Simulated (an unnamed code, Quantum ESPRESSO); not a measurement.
# PbF2 (invented, CdI2 type): band edges in two programs

Aim: do two plane-wave programs agree on the gap, masses and deformation potentials of PbF2 (invented, CdI2 type)?

Program: Quantum ESPRESSO 7.5 and the unnamed code. Level of theory: DFT PBE, scalar-relativistic, plane waves, SSSP efficiency pseudopotentials, in the first sound run; inputs show where later runs differ. Results are calculated unless marked as measured.

## Step 1: The starting structure

The structure is trigonal, space group P-3m1 (No. 164). Conventional cell: a = 3.983 Å, b = 3.983 Å, c = 5.080 Å, α = 90.00°, β = 90.00°, γ = 120.00°. Pb has 6 F at 2.51 Å nearest. F has 3 Pb at 2.51 Å nearest. Farther neighbours and most contacts between anions are not listed.

## Step 2: Ground state, Quantum ESPRESSO

The self-consistent density of the unstrained cell, on which its band runs build.

The input, scf.in:

```
&CONTROL
  calculation = 'scf'
  prefix      = 'x'
  outdir      = './tmp'
  pseudo_dir  = './pseudo'
  tprnfor     = .true.
  tstress     = .true.
/
&SYSTEM
  ibrav       = 0
  nat         = 3
  ntyp        = 2
  ecutwfc     = 60.0
  ecutrho     = 480.0
  occupations = 'fixed'
  nbnd        = 16
/
&ELECTRONS
  conv_thr         = 1.0d-12
  mixing_beta      = 0.7
  electron_maxstep = 100
/
ATOMIC_SPECIES
 Pb    207.2000  Pb.upf
 F      18.9984  F.upf
CELL_PARAMETERS angstrom
     3.982809094    0.000000000    0.000000000
    -1.991404547    3.449213853    0.000000000
     0.000000000    0.000000000    5.080068683
ATOMIC_POSITIONS crystal
 Pb     0.000000000   0.000000000   0.000000000
 F      0.333333333   0.666666667   0.197558868
 F      0.666666667   0.333333333   0.802441132
K_POINTS automatic
 6 6 4 0 0 0
```

Launch:

```sh
$ OMP_NUM_THREADS=1 mpirun -n 4 pw.x -nk 4 -in scf.in > scf.out
```

The program printed:

```text
Program PWSCF v.7.5

     This program is part of the open-source Quantum ESPRESSO suite
     for quantum simulation of materials; please cite
         "P. Giannozzi et al., J. Phys.:Condens. Matter 21 395502 (2009);
         "P. Giannozzi et al., J. Phys.:Condens. Matter 29 465901 (2017);
         "P. Giannozzi et al., J. Chem. Phys. 152 154105 (2020);
     in publications or presentations arising from this work. More details at

     file Pb.upf: wavefunction(s)  6S renormalized
     Message from routine setup:
     using ibrav=0 with symmetry is DISCOURAGED, use correct ibrav instead

     G-vector sticks info
     --------------------
     sticks:   dense  smooth     PW     G-vecs:    dense   smooth      PW
     Sum        1891     931    271                83677    29477    4699

     Using Slab Decomposition

     bravais-lattice index     =            0
     lattice parameter (alat)  =       7.5264  a.u.
     unit-cell volume          =     470.9511 (a.u.)^3
     number of atoms/cell      =            3
     number of atomic types    =            2
     number of electrons       =        28.00
     number of Kohn-Sham states=           16
     kinetic-energy cutoff     =      60.0000  Ry
     charge density cutoff     =     480.0000  Ry
     scf convergence threshold =      1.0E-12
     mixing beta               =       0.7000
     number of iterations used =            8  plain     mixing
     Exchange-correlation=  SLA  PW   PBX  PBC
                           (   1   4   3   4   0   0   0)

     celldm(1)=   7.526418  celldm(2)=   0.000000  celldm(3)=   0.000000
     celldm(4)=   0.000000  celldm(5)=   0.000000  celldm(6)=   0.000000

     crystal axes: (cart. coord. in units of alat)
               a(1) = (   1.000000   0.000000   0.000000 )
               a(2) = (  -0.500000   0.866025   0.000000 )
               a(3) = (   0.000000   0.000000   1.275499 )

     reciprocal axes: (cart. coord. in units 2 pi/alat)
               b(1) = (  1.000000  0.577350 -0.000000 )
               b(2) = (  0.000000  1.154701  0.000000 )
               b(3) = (  0.000000 -0.000000  0.784007 )

     PseudoPot. # 1 for Pb read from file:
     ./pseudo/Pb.upf
     Pseudo is Projector augmented-wave + core cor, Zval = 14.0
     Shape of augmentation charge: PSQ
     Using radial grid of 1281 points,  6 beta functions with:
                l(1) =   0
                l(2) =   0
                l(3) =   1
                l(4) =   1
                l(5) =   2
                l(6) =   2
     Q(r) pseudized with 0 coefficients

     PseudoPot. # 2 for F  read from file:
     ./pseudo/F.upf
     Pseudo is Ultrasoft, Zval =  7.0
     Using radial grid of  799 points,  4 beta functions with:
                l(1) =   0
                l(2) =   0
                l(3) =   1
                l(4) =   1
     Q(r) pseudized with  8 coefficients,  rinner =    0.950   0.950   0.950

     atomic species   valence    mass     pseudopotential
     Pb               14.00   207.20000     Pb( 1.00)
     F                 7.00    18.99840     F ( 1.00)

     12 Sym. Ops., with inversion, found

   Cartesian axes

     site n.     atom                  positions (alat units)
         1        Pb     tau(   1) = (   0.0000000   0.0000000   0.0000000  )
         2        F      tau(   2) = (  -0.0000000   0.5773503   0.2519861  )
         3        F      tau(   3) = (   0.5000000   0.2886751   1.0235128  )

     number of k points=    24
                       cart. coord. in units 2pi/alat
        k(    1) = (   0.0000000   0.0000000   0.0000000), wk =   0.0138889
        k(    2) = (   0.0000000   0.0000000   0.1960017), wk =   0.0277778
        k(    3) = (   0.0000000   0.0000000  -0.3920035), wk =   0.0138889
        k(    4) = (   0.0000000   0.1924501   0.0000000), wk =   0.0833333
        k(    5) = (   0.0000000   0.1924501   0.1960017), wk =   0.0833333
        k(    6) = (   0.0000000   0.1924501  -0.3920035), wk =   0.0833333
        k(    7) = (   0.0000000   0.3849002   0.0000000), wk =   0.0833333
        k(    8) = (   0.0000000   0.3849002   0.1960017), wk =   0.0833333
        k(    9) = (   0.0000000   0.3849002  -0.3920035), wk =   0.0833333
        k(   10) = (   0.0000000  -0.5773503   0.0000000), wk =   0.0416667
        k(   11) = (   0.0000000  -0.5773503   0.1960017), wk =   0.0833333
        k(   12) = (   0.0000000  -0.5773503  -0.3920035), wk =   0.0416667
        k(   13) = (   0.1666667   0.2886751   0.0000000), wk =   0.0833333
        k(   14) = (   0.1666667   0.2886751   0.1960017), wk =   0.1666667
        k(   15) = (   0.1666667   0.2886751  -0.3920035), wk =   0.0833333
        k(   16) = (   0.1666667   0.4811252   0.0000000), wk =   0.1666667
        k(   17) = (   0.1666667   0.4811252   0.1960017), wk =   0.1666667
        k(   18) = (   0.1666667   0.4811252  -0.3920035), wk =   0.1666667
        k(   19) = (   0.3333333   0.5773503   0.0000000), wk =   0.0277778
        k(   20) = (   0.3333333   0.5773503   0.1960017), wk =   0.0555556
        k(   21) = (   0.3333333   0.5773503  -0.3920035), wk =   0.0277778
        k(   22) = (   0.0000000   0.1924501  -0.1960017), wk =   0.0833333
        k(   23) = (   0.0000000   0.3849002  -0.1960017), wk =   0.0833333
        k(   24) = (  -0.1666667   0.4811252  -0.1960017), wk =   0.1666667

     Dense  grid:    83677 G-vectors     FFT dimensions: (  54,  54,  72)

     Smooth grid:    29477 G-vectors     FFT dimensions: (  40,  40,  48)

     Initial potential from superposition of free atoms

     starting charge      27.9976, renormalised to      28.0000
     Starting wfcs are   17 randomized atomic wfcs
     Checking if some PAW data can be deallocated...

     per-process dynamical memory:    55.9 Mb

     Self-consistent Calculation

     iteration #  1     ecut=    60.00 Ry     beta= 0.70
     Davidson diagonalization with overlap
     ethr =  1.00E-02,  avg # of iterations =  2.0

     total energy              =    -967.65379059 Ry
     estimated scf accuracy    <       0.59913046 Ry

     iteration #  2     ecut=    60.00 Ry     beta= 0.70
     Davidson diagonalization with overlap
     ethr =  2.14E-03,  avg # of iterations =  4.2

     total energy              =    -967.70582416 Ry
     estimated scf accuracy    <       1.22575120 Ry

     iteration #  3     ecut=    60.00 Ry     beta= 0.70
     Davidson diagonalization with overlap
     ethr =  2.14E-03,  avg # of iterations =  3.0

     total energy              =    -967.96120572 Ry
     estimated scf accuracy    <       0.00868426 Ry

     iteration #  4     ecut=    60.00 Ry     beta= 0.70
     Davidson diagonalization with overlap
     ethr =  3.10E-05,  avg # of iterations =  5.2

     total energy              =    -967.96719804 Ry
     estimated scf accuracy    <       0.00092631 Ry

     iteration #  5     ecut=    60.00 Ry     beta= 0.70
     Davidson diagonalization with overlap
     ethr =  3.31E-06,  avg # of iterations =  4.7

     total energy              =    -967.96752020 Ry
     estimated scf accuracy    <       0.00002585 Ry

     iteration #  6     ecut=    60.00 Ry     beta= 0.70
     Davidson diagonalization with overlap
     ethr =  9.23E-08,  avg # of iterations =  6.5

     total energy              =    -967.96755800 Ry
     estimated scf accuracy    <       0.00000717 Ry

     iteration #  7     ecut=    60.00 Ry     beta= 0.70
     Davidson diagonalization with overlap
     ethr =  2.56E-08,  avg # of iterations =  2.1

     total energy              =    -967.96755732 Ry
     estimated scf accuracy    <       0.00000391 Ry

     iteration #  8     ecut=    60.00 Ry     beta= 0.70
     Davidson diagonalization with overlap
     ethr =  1.40E-08,  avg # of iterations =  2.4

     total energy              =    -967.96755778 Ry
     estimated scf accuracy    <       0.00000004 Ry

     iteration #  9     ecut=    60.00 Ry     beta= 0.70
     Davidson diagonalization with overlap
     ethr =  1.30E-10,  avg # of iterations = 10.4

     total energy              =    -967.96755799 Ry
     estimated scf accuracy    <       0.00000024 Ry

     iteration # 10     ecut=    60.00 Ry     beta= 0.70
     Davidson diagonalization with overlap
     ethr =  1.30E-10,  avg # of iterations =  2.0

     total energy              =    -967.96755796 Ry
     estimated scf accuracy    <       0.00000012 Ry

     iteration # 11     ecut=    60.00 Ry     beta= 0.70
     Davidson diagonalization with overlap
     ethr =  1.30E-10,  avg # of iterations =  4.0

     total energy              =    -967.96755797 Ry
     estimated scf accuracy    <          1.9E-09 Ry

     iteration # 12     ecut=    60.00 Ry     beta= 0.70
     Davidson diagonalization with overlap
     ethr =  6.62E-12,  avg # of iterations =  5.0

     total energy              =    -967.96755797 Ry
     estimated scf accuracy    <          2.8E-09 Ry

     iteration # 13     ecut=    60.00 Ry     beta= 0.70
     Davidson diagonalization with overlap
     ethr =  6.62E-12,  avg # of iterations =  2.0

     total energy              =    -967.96755797 Ry
     estimated scf accuracy    <          1.7E-10 Ry

     iteration # 14     ecut=    60.00 Ry     beta= 0.70
     Davidson diagonalization with overlap
     ethr =  6.00E-13,  avg # of iterations =  4.6

     total energy              =    -967.96755797 Ry
     estimated scf accuracy    <          1.3E-11 Ry

     iteration # 15     ecut=    60.00 Ry     beta= 0.70
     Davidson diagonalization with overlap
     ethr =  1.00E-13,  avg # of iterations =  2.5

     total energy              =    -967.96755797 Ry
     estimated scf accuracy    <          4.7E-12 Ry

     iteration # 16     ecut=    60.00 Ry     beta= 0.70
     Davidson diagonalization with overlap
     ethr =  1.00E-13,  avg # of iterations =  1.0

     End of self-consistent calculation

          k = 0.0000 0.0000 0.0000 (  3659 PWs)   bands (ev):

   -18.6344 -18.2890 -12.6729 -12.6214 -12.6214 -12.5850 -12.5850  -3.4344
    -0.0655  -0.0655   0.0687   0.0687   0.5967   0.6288   6.3682   9.7135

          k = 0.0000 0.0000 0.1960 (  3708 PWs)   bands (ev):

   -18.6263 -18.2973 -12.6698 -12.6217 -12.6217 -12.5850 -12.5850  -3.4330
    -0.0758  -0.0758   0.0836   0.0836   0.3461   0.9247   5.7398   9.7320

          k = 0.0000 0.0000-0.3920 (  3744 PWs)   bands (ev):

   -18.6176 -18.3060 -12.6667 -12.6221 -12.6221 -12.5849 -12.5849  -3.4315
    -0.0843  -0.0843   0.0968   0.0968   0.2421   1.0807   5.2697   9.7512

          k = 0.0000 0.1925 0.0000 (  3688 PWs)   bands (ev):

   -18.5964 -18.3191 -12.6688 -12.6225 -12.6058 -12.5640 -12.5499  -3.6403
    -0.3930  -0.3569   0.1055   0.2461   0.6095   1.0791   6.7491   8.4120

          k = 0.0000 0.1925 0.1960 (  3686 PWs)   bands (ev):

   -18.5894 -18.3260 -12.6660 -12.6229 -12.6061 -12.5639 -12.5501  -3.6359
    -0.3414  -0.3313   0.0556   0.2219   0.5162   1.1856   6.1129   8.7132

          k = 0.0000 0.1925-0.3920 (  3722 PWs)   bands (ev):

   -18.5815 -18.3339 -12.6631 -12.6233 -12.6063 -12.5639 -12.5502  -3.6276
    -0.4028  -0.3298   0.1570   0.2251   0.4083   1.2817   5.6223   8.9099

          k = 0.0000 0.3849 0.0000 (  3702 PWs)   bands (ev):

   -18.5142 -18.3830 -12.6655 -12.6286 -12.6099 -12.5174 -12.4403  -3.9967
    -0.7671  -0.6953   0.1354   0.3641   0.5708   1.7699   7.0284   7.8744

          k = 0.0000 0.3849 0.1960 (  3695 PWs)   bands (ev):

   -18.5113 -18.3854 -12.6637 -12.6292 -12.6097 -12.5173 -12.4407  -3.9814
    -0.7730  -0.6657   0.1489   0.3329   0.5382   1.7375   6.8447   7.6891

          k = 0.0000 0.3849-0.3920 (  3692 PWs)   bands (ev):

[...]
k = 0.0000-0.5774 0.0000 (  3678 PWs)   bands (ev):

[...]
k = 0.0000-0.5774 0.1960 (  3690 PWs)   bands (ev):

[...]
k = 0.0000-0.5774-0.3920 (  3680 PWs)   bands (ev):

[...]
k = 0.1667 0.2887 0.0000 (  3693 PWs)   bands (ev):

[...]
k = 0.1667 0.2887 0.1960 (  3706 PWs)   bands (ev):

[...]
k = 0.1667 0.2887-0.3920 (  3700 PWs)   bands (ev):

[...]
k = 0.1667 0.4811 0.0000 (  3692 PWs)   bands (ev):

[...]
k = 0.1667 0.4811 0.1960 (  3701 PWs)   bands (ev):

[...]
k = 0.1667 0.4811-0.3920 (  3700 PWs)   bands (ev):

[...]
k = 0.3333 0.5774 0.0000 (  3687 PWs)   bands (ev):

[...]
k = 0.3333 0.5774 0.1960 (  3654 PWs)   bands (ev):

[...]
k = 0.3333 0.5774-0.3920 (  3702 PWs)   bands (ev):

   -18.4401 -18.4401 -12.6477 -12.6138 -12.6138 -12.4371 -12.4371  -4.1460
    -0.9485  -0.9485  -0.3212   0.6035   0.6035   2.2260   7.1902   8.4723

          k = 0.0000 0.1925-0.1960 (  3686 PWs)   bands (ev):

   -18.5889 -18.3266 -12.6659 -12.6229 -12.6060 -12.5639 -12.5500  -3.6320
    -0.4421  -0.3554   0.1849   0.2493   0.4903   1.1927   6.0591   8.7382

          k = 0.0000 0.3849-0.1960 (  3695 PWs)   bands (ev):

   -18.5081 -18.3888 -12.6634 -12.6291 -12.6098 -12.5173 -12.4403  -3.9729
    -0.8744  -0.6779   0.2365   0.3481   0.5365   1.8015   6.4904   7.9596

          k =-0.1667 0.4811-0.1960 (  3701 PWs)   bands (ev):

   -18.4641 -18.4222 -12.6582 -12.6205 -12.6122 -12.4857 -12.4101  -4.1200
    -0.9767  -0.7839  -0.0058   0.4413   0.5648   2.0739   6.9862   7.9270

     highest occupied, lowest unoccupied level (ev):     2.2260    5.2697

!    total energy              =    -967.96755797 Ry
     estimated scf accuracy    <          4.9E-13 Ry

     The total energy is the sum of the following terms:
     one-electron contribution =    -128.69287131 Ry
     hartree contribution      =      82.48306644 Ry
     xc contribution           =     -63.04187204 Ry
     ewald contribution        =    -130.27742829 Ry
     one-center paw contrib.   =    -728.43845277 Ry

     convergence has been achieved in  16 iterations

     Forces acting on atoms (cartesian axes, Ry/au):

     atom    1 type  1   force =     0.00000000   -0.00000000    0.00000000
     atom    2 type  2   force =    -0.00000000   -0.00000000   -0.00003799
     atom    3 type  2   force =     0.00000000    0.00000000    0.00003799

     Total force =     0.000054     Total SCF correction =     0.000000

     Computing stress (Cartesian axis) and pressure

          total   stress  (Ry/bohr**3)                   (kbar)     P=       -0.01
   0.00000051  -0.00000000   0.00000000            0.08       -0.00        0.00
  -0.00000000   0.00000051   0.00000000           -0.00        0.08        0.00
  -0.00000000  -0.00000000  -0.00000132           -0.00       -0.00       -0.19

     Writing all to output data dir ./tmp/x.save/ :
     XML data file, charge density, pseudopotentials, collected wavefunctions

   JOB DONE.
```

It took 18 s on 4 MPI ranks of Arm Neoverse V1, shared host; peak memory 0.17 GiB; 74 s of CPU time.

A gap read on the k-mesh alone can miss the band edges.

Numbers from this step:

```yaml
free_energy: -13169.8695 eV
energy_per_atom: -4389.9565 eV
volume_per_atom: 23.26 Å³
pressure: -1.00e-3 GPa
gap_on_the_ground_state_mesh: 3.044 eV
```

At this level the gap is 3.04 eV on the k-mesh of the self-consistent run, which can miss the band edges.

[end of part 1 of 4]

[Launcher and loader lines and one remark on files are left out of these logs.]

[Logs are printed without paths, hosts, clocks, repeated set-up lines and the standing remarks that a program may print on its own settings, such as how far it seeks lower states.]

[Hosts, paths, dates, database ids (printed as entryN), source tags and the programs' standing remarks are cut or masked in the printed files.]
